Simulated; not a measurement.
# How settings change the result for glassy 79SiO2-7BaO-7CaO-7Na2O (mol %) (166 atoms), part 2 of 2

One fixed geometry of glassy 79SiO2-7BaO-7CaO-7Na2O (mol %) (166 atoms) is solved on a ladder of settings. A setting counts as converged where the r.m.s. difference of forces stays under 1 % of the r.m.s. force.

Kohn-Sham DFT, PBE, PAW (set soft_2), plane waves.

The cell: 46 Si, 4 Ba, 4 Ca, 8 Na and 104 O. The quench rate of 50 K/ps far exceeds what a furnace or splat quench reaches. The network of bonds at the start is that of the classical potential that made the cell. Only the Γ point is sampled, in a cell whose shortest periodic width is 13 Å. Spin–orbit coupling is left out.

So far. Step 4 (Cutoff 250 eV): Forces differ from the reference by 134 meV/Å r.m.s., 10 % of their size, far over a tolerance of 1 %; the energy by +1213 meV/atom, the pressure by +1.9 GPa and the gap by -0.11 eV. The setting is coarser than the default on purpose. Step 5 (Dispersion D3(BJ)): Forces differ from the reference by 7.8 meV/Å r.m.s., 0.59 % of their size; the pressure by -1.8 GPa.

## (6) Functional BLYP

BLYP pairs Becke exchange with LYP correlation, a common choice for molecules and liquids; it tends to underbind solids.

This step: Kohn-Sham DFT, BLYP, PAW (set soft_2), plane waves.

The input, input.yaml:

```yaml
crystal:
  lattice:
    - [13.29459, 0.0, 0.0]
    - [0.0, 13.29459, 0.0]
    - [0.0, 0.0, 13.29459]
  atoms:
    [... the 166 atom lines of step 2 ...]
kpoints:
  mp_grid: { grid: [1, 1, 1] }
hamiltonian:
  xc: blyp
scf:
  occupations: { method: fixed }
output:
  forces: true
  stress: true
  populations: true
  dos:
    method: { smearing: { sigma: 0.08 } }
    de: 0.1
    projected: { site_lists: { Ba: [Ba], Ca: [Ca], Na: [Na], O: [O], Si: [Si] } }
  eigenvalues: true
```

The run is started by

```sh
$ dft run input.yaml --threads 4 --pin off --max-ram 8192MiB --backend cpu --events-out ev --progress --plain --runs-dir out
```

Numbers of over 12 decimals in the logs are rounded to 6 here.

Output:

```text
[...]
Crystal: 166 atoms, lattice volume = 2349.767 Å³
Basis set: ecut = 420 eV, 45961 PW (Γ), exchange–correlation on 180×180×180 points (8 copies of the dense FFT grid, shifted against one another)
Bands: 646, of which v1, the nominal top of the filled ones, is band 480 counted from 1 (479 counted from 0)
Symmetry: 1 space group operations
[...]
k-points: 1
[...]
SCF iter   1: F=—  HF=-131896.659035 eV  |F-HF|=—  |Δ(HF+E_count)|=         —  Δρ=1.47e-2  dr2=3.26e0  ethr=1.77e-3  ⟨swp⟩=5.0  Hψ=2339  notcnv=0  defer=163
[...]
SCF iter   9: F=—  HF=-131895.734085 eV  |F-HF|=—  |Δ(HF+E_count)|=   1.39e-6  Δρ=7.43e-6  dr2=1.01e-6  ethr=2.21e-10  ⟨swp⟩=2.0  Hψ=920  notcnv=0  defer=163
SCF iter  10: F=-131895.734085 eV  HF=-131895.734085 eV  |F-HF|=2.10e-8  |Δ(HF+E_count)|=   1.58e-7  Δρ=1.23e-6  dr2=4.11e-8  ethr=1.04e-11  ⟨swp⟩=19.0  Hψ=5060  notcnv=0
SCF 1 converged in 10 iterations: F = -131895.734085 eV  dr2 = 4.11e-8
[...]
SCF converged after 10 iterations
Free energy (F): -131895.734085 eV
[...]
Internal energy: -131895.734085 eV  (E = F + TS)
E sigma→0 (E₀):  -131895.734085 eV
Fermi energy:    4.504676 eV
[...]
Σ components = -131895.734085   (vs F -131895.734085, Δ=0.00e0)
--- Forces (eV/Å), atoms counted from 1 ---
  atom   1  Si    -1.92986150    -2.25685902     0.07093181
  atom   2  Si    -0.02456425    -1.63638775    -0.31237566
  atom   3  Si     1.73304527    -0.69189898    -1.28037985
  atom   4  Si     0.80979282    -1.01314753    -2.27528671
[...]
atom 166  O      1.11282875     1.96043589    -1.14832913
  max |Σ_I F_I| component: 2.48e-4 eV/Å
--- Stress (GPa, compression-positive) ---
        7.308070       1.192677       0.542839
        1.192678       7.718658      -0.113851
        0.542844      -0.113849       6.796413
  P = ⅓ Tr σ = 7.2744 GPa (72.744 kbar)
--- Band table (eV) ---
[...]
--- Löwdin populations: 166 sites ---
  site symbol       q [e]
     0     Si      2.1760
     1     Si      2.2020
     2     Si      2.1979
[...]
165      O      6.8430
  spilling = 0.012619 (of n_electrons = 960.000000)
```

The job ended after 42 s (4 threads of Intel Xeon Platinum 8488C (Sapphire Rapids), shared host; peak memory 4 GiB).

Forces differ from the reference by 33 meV/Å r.m.s., 2.5 % of their size; the pressure by +1.4 GPa and the gap by +0.032 eV.

## (7) Cost against change

Each row is set against the plane-wave reference (Kohn-Sham DFT, PBE, PAW (set soft_2), plane waves; r.m.s. force component 1.33 eV/Å). Energies are set beside the reference only for runs with its functional, potentials and electron count. The program adds a Pulay correction for the finite basis to its stress, so pressure follows the cutoff otherwise than in a code without one. Times are for 4 threads of Intel Xeon Platinum 8488C (Sapphire Rapids), shared host. The reference's time includes grids, which some other runs skip.

```
              run  Δ force, r.m.s. (meV/Å)  share of r.m.s. force (%)  Δ energy (meV/atom)  Δ pressure (GPa)  Δ gap (eV)  cycles  time  host memory (GiB)
        reference                        -                          -                    -                 -           -       9  43 s                4.0
    cutoff 350 eV                     7.31                      0.550                 53.7           -0.0822     -0.0066      10  35 s                3.3
    cutoff 250 eV                      134                       10.1                 1213              1.92      -0.113      11  24 s                2.1
dispersion D3(BJ)                     7.85                      0.591                    -             -1.77           0       9  43 s                4.0
  functional BLYP                     32.6                       2.45                    -              1.40      0.0324      10  42 s                4.0
```

## (8) The reference in detail

The comparisons rest on this run, so its electronic structure is set out here.

Length of the force by element:

```
element  coordination  atoms  mean length of the force (eV/Å)  spread  least  most
     Ba           all      4                             1.23   0.354  0.792  1.64
     Ca           all      4                            0.921   0.625  0.546  2.00
     Na           all      8                            0.667   0.408  0.159  1.65
      O           all    104                             1.90   0.898  0.488  4.64
     Si           all     46                             2.80   0.972   1.02  4.62
```

Intrinsic-atomic-orbital charges by element:

```
element  coordination  atoms  mean charge (e)  spread  least    most
     Ba           all      4             1.86  0.0144   1.84    1.87
     Ca           all      4             1.77  0.0091   1.76    1.78
     Na           all      8            0.805  0.0193  0.783   0.840
      O           all    104           -0.961  0.0977  -1.25  -0.875
     Si           all     46             1.72  0.0511   1.62    1.80
```

Density of states as counts of states in windows of 1 eV (from the Fermi level), total and the larger projections:

```
from (eV)  to (eV)  total    O p  Si p   O s
      -18      -17   20.7    0.5   2.7  15.7
      -17      -16   23.9    0.6   3.1  18.4
      -16      -15    0.2    0.0   0.0   0.1
      -15      -13    0.0    0.0   0.0   0.0
      -13      -12    8.2    0.2   0.0   0.1
      -12      -11   19.2    2.8   0.3   0.3
      -11      -10   17.9   11.9   0.9   0.8
      -10       -9   22.9   15.7   1.8   1.2
       -9       -8   31.4   22.7   3.9   1.2
       -8       -7   51.8   39.8   9.7   0.6
       -7       -6   33.2   25.8   6.5   0.3
       -6       -5   41.9   34.7   4.0   1.9
       -5       -4  101.9   89.2   6.3   3.2
       -4       -3  113.2  103.4   4.2   2.2
       -3       -2  100.5   94.0   2.4   1.3
       -2       -1   67.8   64.0   1.5   0.5
       -1        0   37.5   35.2   1.1   0.2
        0        1    0.6    0.5   0.0   0.0
        1        3    0.0    0.0   0.0   0.0
        3        4    5.2    0.2   0.3   0.7
        4        5   25.1    1.4   3.2   2.3
```

With fixed occupations the program's Fermi level is the highest filled level; weight inside the gap is the broadening of levels at its edges.

Between -26 and -18 eV lie 235 more states.

The levels nearest the highest filled one (over half full), pooled over k-points and spins:

```
level less the highest filled one (eV)  occupation
                                -0.388           2
                                -0.331           2
                                -0.248           2
                                -0.231           2
                                -0.178           2
                                     0           2
                                  3.19           0
                                  3.84           0
                                  4.02           0
                                  4.29           0
                                  4.41           0
                                  4.43           0
```

Electrostatic potential energy in the ab plane at fractional z = 0.376, with atoms of Si and Ca and Na and O within 0.2 Å of it. With pseudopotentials it is smooth inside the atoms' cores, unlike the true potential.

Values in eV, 13 rows by 16 columns, each cell a mean:
```
  8   7   8   8   7   8   9   9   8   8   8   7  -1 -11  -2   7
 -8 -26  -8  -8   7   7   9  10   5 -12 -10   2 -11 -29 -12   4
-10 -30 -10  -8   4   5  10  10   2 -31 -26   3   3  -2   3   6
  8   7   7   8   0 -13   9   9   7   3   3   5   6   9   9  10
 10   9   5   5   4  -5   7   5   8 -13 -22  -5   0   6   9   9
  9   8   7   6   6   7   7   5   7   3   1   4 -12 -28   3   7
  9   9   8   0 -25 -15   6   6 -13 -20   6   9   7  -7 -23   0
  9  10  10   2 -26 -15   6   7  -5  -9   7   9   8   2  -8  -8
  6  10  10   6 -33  -6   9   9   8   9  10   9   9   9   6   2
  5   9  10   7 -17 -19   1   3   8   8  10   9   8   7  -4  -8
  9  10  10   6 -20 -28 -18 -21   4   1   5   8  -3 -19 -20 -13
 10  10  10   9   6   5   7   6  -2 -18  -2   6  -5 -24  -1   9
 10  10   9   8   7   8   8   8   5   2   5   8   7   5   7   9
```
Columns run along a (13.3 Å; values clipped at the 3rd and 97th percentile), rows up along b (13.3 Å). Atoms in or near the plane, at fractional coordinates: Si at (0.08, 0.83), Ca at (0.61, 0.82), Na at (0.56, 0.47), O at (0.93, 0.21), O at (0.82, 0.57), O at (0.62, 0.63), O at (0.28, 0.33).

Valence density in the ab plane at fractional z = 0.376, with atoms of Si and Ca and Na and O within 0.2 Å of it. It is the smooth field of the valence electrons, not physical close to the nuclei.

Values in units of 1e0 e/Å³, 13 rows by 16 columns, each cell a mean:
```
0.1 0.1 0.1 0.0 0.0 0.0 0.0 0.0 0.0 0.1 0.1 0.1 0.3 0.6 0.3 0.0
0.3 0.2 0.9 1.6 0.2 0.0 0.0 0.0 0.1 1.2 0.9 0.1 0.6 1.3 0.7 0.1
0.3 0.3 0.9 1.6 0.3 0.2 0.1 0.0 0.2 3.2 2.5 0.3 0.3 0.3 0.1 0.1
0.4 0.4 0.1 0.1 1.0 2.3 0.2 0.0 0.0 0.3 0.3 0.3 0.4 0.1 0.0 0.1
0.1 0.1 0.1 0.1 0.7 1.6 0.2 0.1 0.1 2.5 3.4 0.4 0.3 0.4 0.1 0.0
0.0 0.0 0.1 0.1 0.1 0.1 0.0 0.0 0.1 0.7 0.9 0.2 1.8 3.7 0.4 0.1
0.1 0.0 0.3 0.6 0.3 0.2 0.1 0.0 3.1 5.4 0.1 0.0 0.3 0.6 0.3 0.3
0.2 0.0 0.1 0.2 0.6 0.3 0.1 0.0 1.4 2.4 0.0 0.0 0.0 0.1 0.7 1.3
0.1 0.0 0.0 0.5 4.6 1.4 0.1 0.0 0.0 0.0 0.0 0.0 0.0 0.0 0.2 0.4
0.1 0.0 0.0 0.2 0.9 0.5 0.5 0.6 0.1 0.0 0.0 0.2 0.2 0.1 1.2 1.3
0.1 0.0 0.0 0.2 0.4 0.3 2.2 3.0 0.2 0.2 0.1 0.2 0.3 0.3 2.5 2.4
0.0 0.0 0.0 0.1 0.1 0.1 0.2 0.2 0.3 1.2 0.3 0.1 0.4 0.3 0.2 0.1
0.0 0.0 0.0 0.0 0.0 0.0 0.0 0.0 0.0 0.2 0.1 0.1 0.1 0.1 0.1 0.0
```
Columns run along a (13.3 Å), rows up along b (13.3 Å). Atoms in or near the plane, at fractional coordinates: Si at (0.08, 0.83), Ca at (0.61, 0.82), Na at (0.56, 0.47), O at (0.93, 0.21), O at (0.82, 0.57), O at (0.62, 0.63), O at (0.28, 0.33).

Mean intrinsic-atomic-orbital charges: Ba +1.86, Ca +1.77, Na +0.80, O -0.96, Si +1.72 e.

## (9) Distances and neighbours

These statistics describe the geometry on which the runs were made.

Density 2.72 g/cm³, 14.16 Å³ an atom.

Pair distribution functions g(r), in bins of 0.2 Å:

```
r (Å)  total   O-O  O-Si  O-Na  O-Ba  O-Ca  Si-Si
 1.50   1.96  0.00  5.60  0.00  0.00  0.00   0.00
 1.70   2.83  0.00  8.14  0.00  0.00  0.00   0.00
 1.90   0.02  0.00  0.06  0.00  0.00  0.00   0.00
 2.10   0.03  0.00  0.00  0.25  0.00  0.47   0.00
 2.30   0.28  0.03  0.00  3.18  0.00  2.52   0.00
 2.50   1.35  2.82  0.00  2.00  0.00  3.67   0.00
 2.70   1.69  3.82  0.03  0.93  2.42  1.23   0.00
 2.90   0.52  0.60  0.05  1.09  2.90  0.26   0.81
 3.10   0.92  0.63  0.28  0.71  2.30  0.47   4.82
 3.30   0.68  0.48  0.44  0.81  0.41  0.83   1.60
 3.50   0.72  0.42  0.90  0.82  0.55  0.37   0.00
 3.70   1.04  0.80  1.51  0.66  1.31  0.97   0.19
 3.90   1.25  0.87  1.95  1.47  0.59  1.04   0.17
 4.10   1.16  0.78  1.79  0.80  0.81  0.80   0.53
 4.30   1.13  0.86  1.56  0.79  0.73  1.21   1.20
 4.50   1.00  1.00  0.88  1.57  1.11  1.33   1.18
 4.70   0.99  1.12  0.67  1.23  1.21  1.01   1.48
 4.90   1.14  1.55  0.76  0.85  1.32  1.69   1.03
 5.10   1.10  1.50  0.67  1.35  1.31  0.61   1.56
 5.30   1.00  1.14  0.88  0.88  0.71  0.96   1.26
 5.50   0.90  0.86  0.84  0.85  0.89  0.89   1.17
 5.70   0.91  0.79  0.99  0.90  1.17  0.76   0.95
 5.90   0.95  0.80  1.14  0.74  0.97  0.65   0.89
 6.10   0.92  0.86  1.11  0.81  0.48  1.03   0.57
 6.30   1.06  0.97  1.19  1.19  1.02  1.19   0.71
 6.50   1.03  0.94  1.16  1.04  0.74  0.97   0.92
```

Bonds by pair of elements; cutoffs follow the first minimum of g(r), held within bounds set by covalent radii, and pairs that aren't listed don't count as bonded:

```
pair A-B  cutoff (Å)  bonds  mean length (Å)  spread (Å)  shortest (Å)  B about A  A about B
    O-Si        2.12    184             1.61       0.052          1.50       1.77          4
    O-Na        2.73     31             2.41       0.147          2.15      0.298       3.88
    O-Ba        3.29     29             2.94       0.168          2.61      0.279       7.25
    O-Ca        2.98     22             2.48       0.178          2.15      0.212        5.5
```

The cutoff for O-Na falls short of the minimum of g(r), so counts run low and odd coordinations can be artefacts.

How many atoms have how many bonded neighbours:

```
element  mean   2   3   4  5  6  7  8
     Ba  7.25   0   0   0  0  1  1  2
     Ca   5.5   0   0   0  2  2  0  0
     Na  3.88   1   3   1  2  1  0  0
      O  2.56  53  44   7  0  0  0  0
     Si     4   0   0  46  0  0  0  0
```

Bond angles (no mean is given where the spread exceeds 20°):

```
  angle  count  mean (°)  spread (°)
 O-Si-O    276       109         6.3
 O-Ba-O     92         -           -
Si-O-Si     80       151        11.1
 O-Na-O     51         -           -
 O-Ca-O     50         -           -
```

Oxygen atoms by the number of network formers (Si, P, Ge, B, Al, As, Ga) bound to them:

```
network formers bound to O  O atoms  per cent
                         0        0         0
                         1       24      23.1
                         2       80      76.9
```

Network units: each former by its oxygen neighbours and how many of them bridge to another former:

```
former  O neighbours  bridging O  atoms
    Si             4           2      2
    Si             4           3     20
    Si             4           4     24
```

Bond length by coordination (bonds to H left out):

```
element  coordination  atoms  mean bond length (Å)
     Ba             6      1                  3.00
     Ba             7      1                  2.98
     Ba             8      2                  2.90
     Ca             5      2                  2.51
     Ca             6      2                  2.45
     Na             2      1                  2.38
     Na             3      3                  2.38
     Na             4      1                  2.41
     Na             5      2                  2.40
     Na             6      1                  2.49
      O             2     53                  1.65
      O             3     44                  2.07
      O             4      7                  2.27
```

Rings of the network by King's shortest-path rule, up to 12 atoms, one path for each pair of neighbours; H, halogens, alkali and alkaline-earth atoms are left out, and the last column divides by all other atoms, bonded or not:

```
ring size (atoms)  rings  per network atom
                8      6              0.04
               10     13             0.087
               12      8             0.053
```

First main peaks of g(r), for some of the pairs, lie near 2.6 Å (O-O), 1.6 Å (O-Si), 2.4 Å (O-Na), 2.9 Å (O-Ba), 2.4 Å (O-Ca) and 3.1 Å (Si-Si). The O-Si-O angle averages 109° with a spread of 6°. 77 % of the oxygens bridge two formers (Si) and 23 % are non-bridging. The commonest Si unit has 4 oxygens, 4 of them shared with other formers (24 of 46 atoms). Rings of 10 atoms are the most common (48 % of those counted); sizes run from 8 to 12, where the search stops.

Local excerpt of 13 atoms (numbers count through the whole input) about O123, which bears the longest force; x, y, z are measured from there.

```
atom      x      y      z  distance (Å)  bonds  intrinsic-atomic-orbital charge (e)     Fx     Fy  Fz (eV/Å)
O123   0.00   0.00   0.00          0.00      2                                -0.90  -2.67   3.26      -1.96
Si23   0.59  -1.21   0.67          1.50      4                                 1.73   2.51  -3.26       2.12
 Si1  -0.36   1.59  -0.17          1.64      4                                 1.79  -1.96  -2.31       0.10
 O84   0.89   2.39   0.16          2.56      2                                -0.89   2.23   1.69      -0.15
 O78  -1.64   1.83   0.72          2.56      2                                -0.91  -1.73   0.91       1.01
O130   1.42  -2.13  -0.29          2.58      3                                -1.24   1.49  -1.83      -1.13
O146   1.75  -0.72   1.76          2.59      3                                -0.92  -0.23  -0.51       0.16
O154  -0.88   1.83  -1.67          2.63      2                                -0.91   2.60   1.23      -0.16
O110  -0.52  -2.29   1.33          2.70      3                                -0.91  -0.62   2.11      -0.23
O116   2.59   0.66  -1.31          2.98      2                                -1.04  -2.22   1.26      -0.56
O128  -2.13  -1.96  -1.32          3.18      2                                -1.10  -0.45  -1.26       2.86
Ca51  -3.08  -1.14   0.56          3.33      5                                 1.77  -0.01   0.55       0.02
 O77  -2.23   0.09   2.51          3.36      2                                -1.09  -0.10  -2.34      -0.10
```

The column of bonds counts only the pairs O-Si within 2.12 Å, O-Na within 2.73 Å, O-Ba within 3.29 Å, O-Ca within 2.98 Å; other neighbours, such as metal atoms beside each other in a compound, aren't counted, and periodic images can show an atom twice.

## (10) Summary of results

```yaml
free_energy_per_atom: -791.5151 eV/atom
pressure: 5.879 GPa
r_m_s_force_component: 1.329 eV/Å
spacing_of_highest_filled_and_lowest_empty_level: 3.188 eV
wall_time_of_the_5_dft_runs: 3.1 min
```

**Reading.** No finished run tests a higher cutoff or a denser k-mesh on its own, so convergence there is open. Of the numerical variants, cutoff 350 eV (0.55 %) stays within 1 % of the reference; cutoff 250 eV (10 %) lies over 1 %. Among the changes of functional, dispersion, potentials or spin set against this reference, functional BLYP moves the forces most, by 33 meV/Å r.m.s. (2.5 %).

The highest filled and lowest empty levels differ by 3.19 eV (at Γ alone); a semilocal functional tends to put such gaps too low. In a disordered cell it changes from sample to sample, and tail or defect levels can set it. 77 % of the oxygens bridge two formers (Si) and 23 % are non-bridging.

**Limits.** The force components of 1.3 eV/Å r.m.s. come partly from thermal motion and partly from the difference between the classical potential and DFT. The pressure of 5.9 GPa is that of one thermal frame, in which the classical model's bond lengths enter as well as the volume, without the kinetic term.

[Logs are printed without paths, hosts, clocks, repeated set-up lines and the standing remarks that a program may print on its own settings, such as how far it seeks lower states.]

[Hosts, paths, dates, database ids (printed as entryN), source tags and the programs' standing remarks are cut or masked in the printed files.]
